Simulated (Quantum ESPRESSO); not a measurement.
# 2H-MoSSe, 1 layer, stepped through biaxial strain, part 2 of 8

Wanted: a table for 2H-MoSSe, 1 layer against biaxial strain, and what can be fitted to it.

Quantum ESPRESSO 7.5; plane-wave DFT, PBE, GBRV ultrasoft pseudopotentials.

So far. Step 2 (Relaxing cell and ions of the reference):  The last row is no step: it is a fresh SCF in the final cell with a new plane-wave basis, +0 meV from the row before.

### 3. Relaxation with pw.x, -4 %

Contents of m0.relax.in:

```
&control
  prefix = 'm0.relax'
  outdir = './out'
  pseudo_dir = './pseudo'
  nstep = 40
  forc_conv_thr = 0.0003
  calculation = 'relax'
  tstress = .true.
/
&system
  ibrav = 0
  nat = 3
  ntyp = 3
  ecutwfc = 50
  ecutrho = 250
  occupations = 'smearing'
  smearing = 'fd'
  degauss = 0.002
/
&electrons
  conv_thr = 1e-09
  mixing_beta = 0.4
  electron_maxstep = 120
  mixing_mode = 'plain'
/
&ions
/
ATOMIC_SPECIES
  Se  78.9710  se_pbe_v1.uspp.F.UPF
  Mo  95.9500  mo_pbe_v1.uspp.F.UPF
  S   32.0600  s_pbe_v1.4.uspp.F.UPF
CELL_PARAMETERS angstrom
  3.11960051616000 0.00000000000000 0.00000000000000
  -1.55980025760000 2.70165329664000 0.00000000000000
  0.00000000000000 0.00000000000000 18.39307137800000
ATOMIC_POSITIONS crystal
  Se  0.333333333300 0.666666666700 0.412568617400
  Mo  0.000000000000 0.000000000000 0.505232674400
  S   0.333333333300 0.666666666700 0.588281965000
K_POINTS automatic
  12 12 1 0 0 0
```

The run is started by

```
$ OMP_NUM_THREADS=1 mpirun -n 4 pw.x -nk 4 -in m0.relax.in > m0.relax.out
```

The log of the run:

```text
[banner, memory and clock lines left out]
Program PWSCF v.7.5 starts
[citation notice left out]

[...]
Message from routine setup:
[...]
bravais-lattice index     =            0
     lattice parameter (alat)  =       5.8952  a.u.
     unit-cell volume          =    1046.1151 (a.u.)^3
     number of atoms/cell      =            3
     number of atomic types    =            3
     number of electrons       =        26.00
     number of Kohn-Sham states=           17
     kinetic-energy cutoff     =      50.0000  Ry
     charge density cutoff     =     250.0000  Ry
     scf convergence threshold =      1.0E-09
     mixing beta               =       0.4000
     number of iterations used =            8  plain     mixing
     energy convergence thresh.=      1.0E-04
     force convergence thresh. =      3.0E-04
     Exchange-correlation=  SLA  PW   PBX  PBC
                           (   1   4   3   4   0   0   0)
     nstep                     =           40

[...]
PseudoPot. # 1 for Se read from file:
     ./pseudo/se_pbe_v1.uspp.F.UPF
     Pseudo is Ultrasoft + core correction, Zval =  6.0
     Generated by new atomic code, or converted to UPF format
     Using radial grid of  877 points,  6 beta functions with:
                l(1) =   0
                l(2) =   0
                l(3) =   1
                l(4) =   1
                l(5) =   2
                l(6) =   2
     Q(r) pseudized with  8 coefficients,  rinner =    1.300   1.300   1.300
                                                       1.300   1.300

     PseudoPot. # 2 for Mo read from file:
     ./pseudo/mo_pbe_v1.uspp.F.UPF
     Pseudo is Ultrasoft + core correction, Zval = 14.0
     Generated by new atomic code, or converted to UPF format
     Using radial grid of  889 points,  6 beta functions with:
                l(1) =   0
                l(2) =   0
                l(3) =   1
                l(4) =   1
                l(5) =   2
                l(6) =   2
     Q(r) pseudized with  6 coefficients,  rinner =    1.000   1.000   1.000
                                                       1.000   1.000

     PseudoPot. # 3 for S  read from file:
     ./pseudo/s_pbe_v1.4.uspp.F.UPF
     Pseudo is Ultrasoft + core correction, Zval =  6.0
     Generated by new atomic code, or converted to UPF format
     Using radial grid of  907 points,  6 beta functions with:
                l(1) =   0
                l(2) =   0
                l(3) =   1
                l(4) =   1
                l(5) =   2
                l(6) =   2
     Q(r) pseudized with  8 coefficients,  rinner =    1.300   1.300   1.300
                                                       1.300   1.300

     atomic species   valence    mass     pseudopotential
     Se                6.00    78.97100     Se( 1.00)
     Mo               14.00    95.95000     Mo( 1.00)
     S                 6.00    32.06000     S ( 1.00)

      6 Sym. Ops. (no inversion) found

[...]
number of k points=    19  Fermi-Dirac smearing, width (Ry)=  0.0020
[...]
Dense  grid:    69817 G-vectors     FFT dimensions: (  30,  30, 180)

     Smooth grid:    49903 G-vectors     FFT dimensions: (  27,  27, 160)

     Initial potential from superposition of free atoms

     starting charge      25.9988, renormalised to      26.0000

     negative rho (up, down):  2.192E-03 0.000E+00
     Starting wfcs are   21 randomized atomic wfcs

     per-process dynamical memory:    59.2 Mb

     Self-consistent Calculation

     iteration #  1     ecut=    50.00 Ry     beta= 0.40
     Davidson diagonalization with overlap
     ethr =  1.00E-02,  avg # of iterations =  2.1

     Threshold (ethr) on eigenvalues was too large:
     Diagonalizing with lowered threshold

     Davidson diagonalization with overlap
     ethr =  9.45E-04,  avg # of iterations =  1.1

     negative rho (up, down):  2.261E-03 0.000E+00

     total energy              =    -207.09849358 Ry
     estimated scf accuracy    <       0.26765540 Ry

     iteration #  2     ecut=    50.00 Ry     beta= 0.40
[...]
negative rho (up, down):  2.206E-03 0.000E+00

[...]
total energy              =    -207.10842339 Ry
     estimated scf accuracy    <       0.75236057 Ry

     iteration #  3     ecut=    50.00 Ry     beta= 0.40
[...]
negative rho (up, down):  2.210E-03 0.000E+00

[...]
total energy              =    -207.19176738 Ry
     estimated scf accuracy    <       0.02823894 Ry

     iteration #  4     ecut=    50.00 Ry     beta= 0.40
[...]
negative rho (up, down):  2.226E-03 0.000E+00

[...]
total energy              =    -207.19597255 Ry
     estimated scf accuracy    <       0.02001607 Ry

     iteration #  5     ecut=    50.00 Ry     beta= 0.40
[...]
negative rho (up, down):  2.235E-03 0.000E+00

[...]
total energy              =    -207.19809117 Ry
     estimated scf accuracy    <       0.00078120 Ry

     iteration #  6     ecut=    50.00 Ry     beta= 0.40
[...]
negative rho (up, down):  2.235E-03 0.000E+00

[...]
total energy              =    -207.19824206 Ry
     estimated scf accuracy    <       0.00021862 Ry

[...]
iteration # 10     ecut=    50.00 Ry     beta= 0.40
[...]
negative rho (up, down):  2.236E-03 0.000E+00

[...]
total energy              =    -207.19829017 Ry
     estimated scf accuracy    <       0.00000005 Ry

     iteration # 11     ecut=    50.00 Ry     beta= 0.40
[...]
negative rho (up, down):  2.237E-03 0.000E+00

[...]
total energy              =    -207.19829021 Ry
     estimated scf accuracy    <       0.00000001 Ry

     iteration # 12     ecut=    50.00 Ry     beta= 0.40
[...]
negative rho (up, down):  2.237E-03 0.000E+00

[...]
total energy              =    -207.19829021 Ry
     estimated scf accuracy    <          2.7E-09 Ry

     iteration # 13     ecut=    50.00 Ry     beta= 0.40
[...]
negative rho (up, down):  2.237E-03 0.000E+00

[...]
End of self-consistent calculation

          k = 0.0000 0.0000 0.0000 (  6319 PWs)   bands (ev):

   -60.4535 -34.6947 -34.3566 -34.3566 -14.4592 -13.0529  -5.6448  -2.1882
    -2.1882  -2.0164  -0.7920  -0.7920  -0.0582   3.4243   3.4243   3.8415
     3.8415

          k = 0.0000 0.0962 0.0000 (  6301 PWs)   bands (ev):

   -60.4502 -34.6882 -34.3884 -34.3637 -14.3433 -12.9950  -5.5114  -2.5441
    -2.1235  -2.0956  -0.9462  -0.7902  -0.0503   3.2237   3.3384   3.5047
     3.7760

[...]
the Fermi energy is     1.1386 ev

!    total energy              =    -207.19829022 Ry
     estimated scf accuracy    <          1.4E-11 Ry
     smearing contrib. (-TS)   =      -0.00000000 Ry
     internal energy E=F+TS    =    -207.19829022 Ry

     The total energy is F=E-TS. E is the sum of the following terms:
     one-electron contribution =   -1004.75120834 Ry
     hartree contribution      =     504.08242502 Ry
     xc contribution           =     -57.73998993 Ry
     ewald contribution        =     351.21048304 Ry

     convergence has been achieved in  13 iterations

     negative rho (up, down):  2.237E-03 0.000E+00

     Forces acting on atoms (cartesian axes, Ry/au):

     atom    1 type  1   force =     0.00000000    0.00000000   -0.03421193
     atom    2 type  2   force =     0.00000000    0.00000000   -0.00036565
     atom    3 type  3   force =     0.00000000   -0.00000000    0.03457758

     Total force =     0.048644     Total SCF correction =     0.000009

     Computing stress (Cartesian axis) and pressure

     negative rho (up, down):  2.237E-03 0.000E+00
          total   stress  (Ry/bohr**3)                   (kbar)     P=       42.59
   0.00033437  -0.00000000   0.00000000           49.19       -0.00        0.00
  -0.00000000   0.00033437   0.00000000           -0.00       49.19        0.00
   0.00000000   0.00000000   0.00019980            0.00        0.00       29.39

     BFGS Geometry Optimization
     Energy error            =      2.4E-03 Ry
     Gradient error          =      3.5E-02 Ry/Bohr

     number of scf cycles    =   1
     number of bfgs steps    =   0

     energy             new  =    -207.1982902152 Ry

     new trust radius        =       0.0345775810 bohr
     new conv_thr            =       0.0000000010 Ry

ATOMIC_POSITIONS (crystal)
Se               0.3333333333        0.6666666667        0.4115843242
Mo               0.0000000000        0.0000000000        0.5052221545
S                0.3333333333        0.6666666667        0.5892767781

[...]
NEW-OLD atomic charge density approx. for the potential

     negative rho (up, down):  2.220E-03 0.000E+00

     per-process dynamical memory:    62.8 Mb

[...]
!    total energy              =    -207.20017741 Ry
[...]
Total force =     0.029143     Total SCF correction =     0.000085
[...]
number of bfgs steps    =   1
[...]
energy             new  =    -207.2001774099 Ry
[...]
new trust radius        =       0.0380353391 bohr
[...]
!    total energy              =    -207.20117920 Ry
[...]
Total force =     0.009169     Total SCF correction =     0.000043
[...]
number of bfgs steps    =   2
[...]
energy             new  =    -207.2011791955 Ry
[...]
new trust radius        =       0.0175750752 bohr
[...]
!    total energy              =    -207.20129377 Ry
[...]
Total force =     0.000381     Total SCF correction =     0.000021
[...]
number of bfgs steps    =   3
[...]
energy             new  =    -207.2012937732 Ry
[...]
new trust radius        =       0.0007711282 bohr
[...]
Self-consistent Calculation

     iteration #  1     ecut=    50.00 Ry     beta= 0.40
     Davidson diagonalization with overlap
     ethr =  1.00E-06,  avg # of iterations =  2.0

     Threshold (ethr) on eigenvalues was too large:
     Diagonalizing with lowered threshold

     Davidson diagonalization with overlap
     ethr =  3.39E-10,  avg # of iterations =  5.1

     negative rho (up, down):  2.218E-03 0.000E+00

     total energy              =    -207.20129393 Ry
     estimated scf accuracy    <       0.00000009 Ry

[...]
iteration #  7     ecut=    50.00 Ry     beta= 0.40
[...]
negative rho (up, down):  2.218E-03 0.000E+00

[...]
End of self-consistent calculation

          k = 0.0000 0.0000 0.0000 (  6319 PWs)   bands (ev):

   -60.4417 -34.6638 -34.3212 -34.3212 -14.3093 -13.0208  -5.4888  -2.0990
    -1.9013  -1.9013  -0.5564  -0.5564  -0.1806   3.3994   3.3994   3.7789
     3.7789

          k = 0.0000 0.0962 0.0000 (  6301 PWs)   bands (ev):

   -60.4385 -34.6576 -34.3520 -34.3282 -14.1950 -12.9582  -5.3523  -2.3980
    -2.0115  -1.8124  -0.7080  -0.6412  -0.1455   3.1740   3.2831   3.4331
     3.7510

[...]
the Fermi energy is     1.0076 ev

!    total energy              =    -207.20129397 Ry
     estimated scf accuracy    <          5.2E-12 Ry
     smearing contrib. (-TS)   =      -0.00000000 Ry
     internal energy E=F+TS    =    -207.20129397 Ry

     The total energy is F=E-TS. E is the sum of the following terms:
     one-electron contribution =    -991.98912826 Ry
     hartree contribution      =     497.73872159 Ry
     xc contribution           =     -57.66272007 Ry
     ewald contribution        =     344.71183277 Ry

     convergence has been achieved in   7 iterations

     negative rho (up, down):  2.218E-03 0.000E+00

     Forces acting on atoms (cartesian axes, Ry/au):

     atom    1 type  1   force =     0.00000000    0.00000000   -0.00000751
     atom    2 type  2   force =     0.00000000    0.00000000    0.00000924
     atom    3 type  3   force =     0.00000000    0.00000000   -0.00000173

     Total force =     0.000012     Total SCF correction =     0.000006
     SCF correction compared to forces is large: reduce conv_thr to get better values

     Computing stress (Cartesian axis) and pressure

     negative rho (up, down):  2.218E-03 0.000E+00
          total   stress  (Ry/bohr**3)                   (kbar)     P=       25.38
   0.00025921  -0.00000000   0.00000000           38.13       -0.00        0.00
  -0.00000000   0.00025921   0.00000000           -0.00       38.13        0.00
   0.00000000   0.00000000  -0.00000077            0.00        0.00       -0.11

     Energy error            =      2.0E-07 Ry
     Gradient error          =      9.2E-06 Ry/Bohr

     bfgs converged in   5 scf cycles and   4 bfgs steps
     (criteria: energy <  1.0E-04 Ry, force <  3.0E-04 Ry/Bohr)

     End of BFGS Geometry Optimization

     Final energy             =    -207.2012939691 Ry

     File ./out/m0.relax.bfgs deleted, as requested
Begin final coordinates

ATOMIC_POSITIONS (crystal)
Se               0.3333333333        0.6666666667        0.4099622010
Mo               0.0000000000        0.0000000000        0.5053096090
S                0.3333333333        0.6666666667        0.5908114468
End final coordinates

[...]
```

It took 60 s on 4 MPI ranks of Arm Neoverse V2, shared host; peak memory 0.61 GiB; 4 min of CPU time.

The steps of the relaxation:

| step | energy less that of the first step (eV) | largest force (eV/Å) |
| --- | --- | --- |
| 1 | 0.0000 | 0.8890 |
| 2 | -0.0257 | 0.5424 |
| 3 | -0.0393 | 0.1727 |
| 4 | -0.0409 | 0.0078 |
| 5 | -0.0409 | 0.0002 |

The atoms that moved most (Å):

| atom | dx | dy | dz | length |
| --- | --- | --- | --- | --- |
| Se1 | 0.000 | 0.000 | -0.048 | 0.048 |
| S3 | 0.000 | 0.000 | 0.047 | 0.047 |

Final coordinates:

```cif
data_structure
_symmetry_space_group_name_H-M 'P 1'
_symmetry_Int_Tables_number 1
_cell_length_a 3.1196
_cell_length_b 3.1196
_cell_length_c 18.3931
_cell_angle_alpha 90.000
_cell_angle_beta 90.000
_cell_angle_gamma 120.000
_cell_volume 155.02
loop_
_atom_site_label
_atom_site_type_symbol
_atom_site_fract_x
_atom_site_fract_y
_atom_site_fract_z
_atom_site_occupancy
Se1 Se 0.33333 0.66667 0.40996 1
Mo2 Mo 0.00000 0.00000 0.50531 1
S3 S 0.33333 0.66667 0.59081 1
```

The relaxation lowers the energy by 14 meV an atom.

This step gave:

- free energy: -2819.1172 eV
- Fermi energy: 1.008 eV

(Continued in part 3 of 8.)

[Logs are printed without paths, hosts, clocks, repeated set-up lines and the standing remarks that a program may print on its own settings, such as how far it seeks lower states.]

[Hosts, paths, dates, database ids (printed as entryN), source tags and the programs' standing remarks are cut or masked in the printed files.]

[Maps of the electrostatic potential energy from the unnamed code leave out the sawtooth potential of an applied field or a dipole correction, so their vacuum need not be flat; planar profiles and work functions include it.]
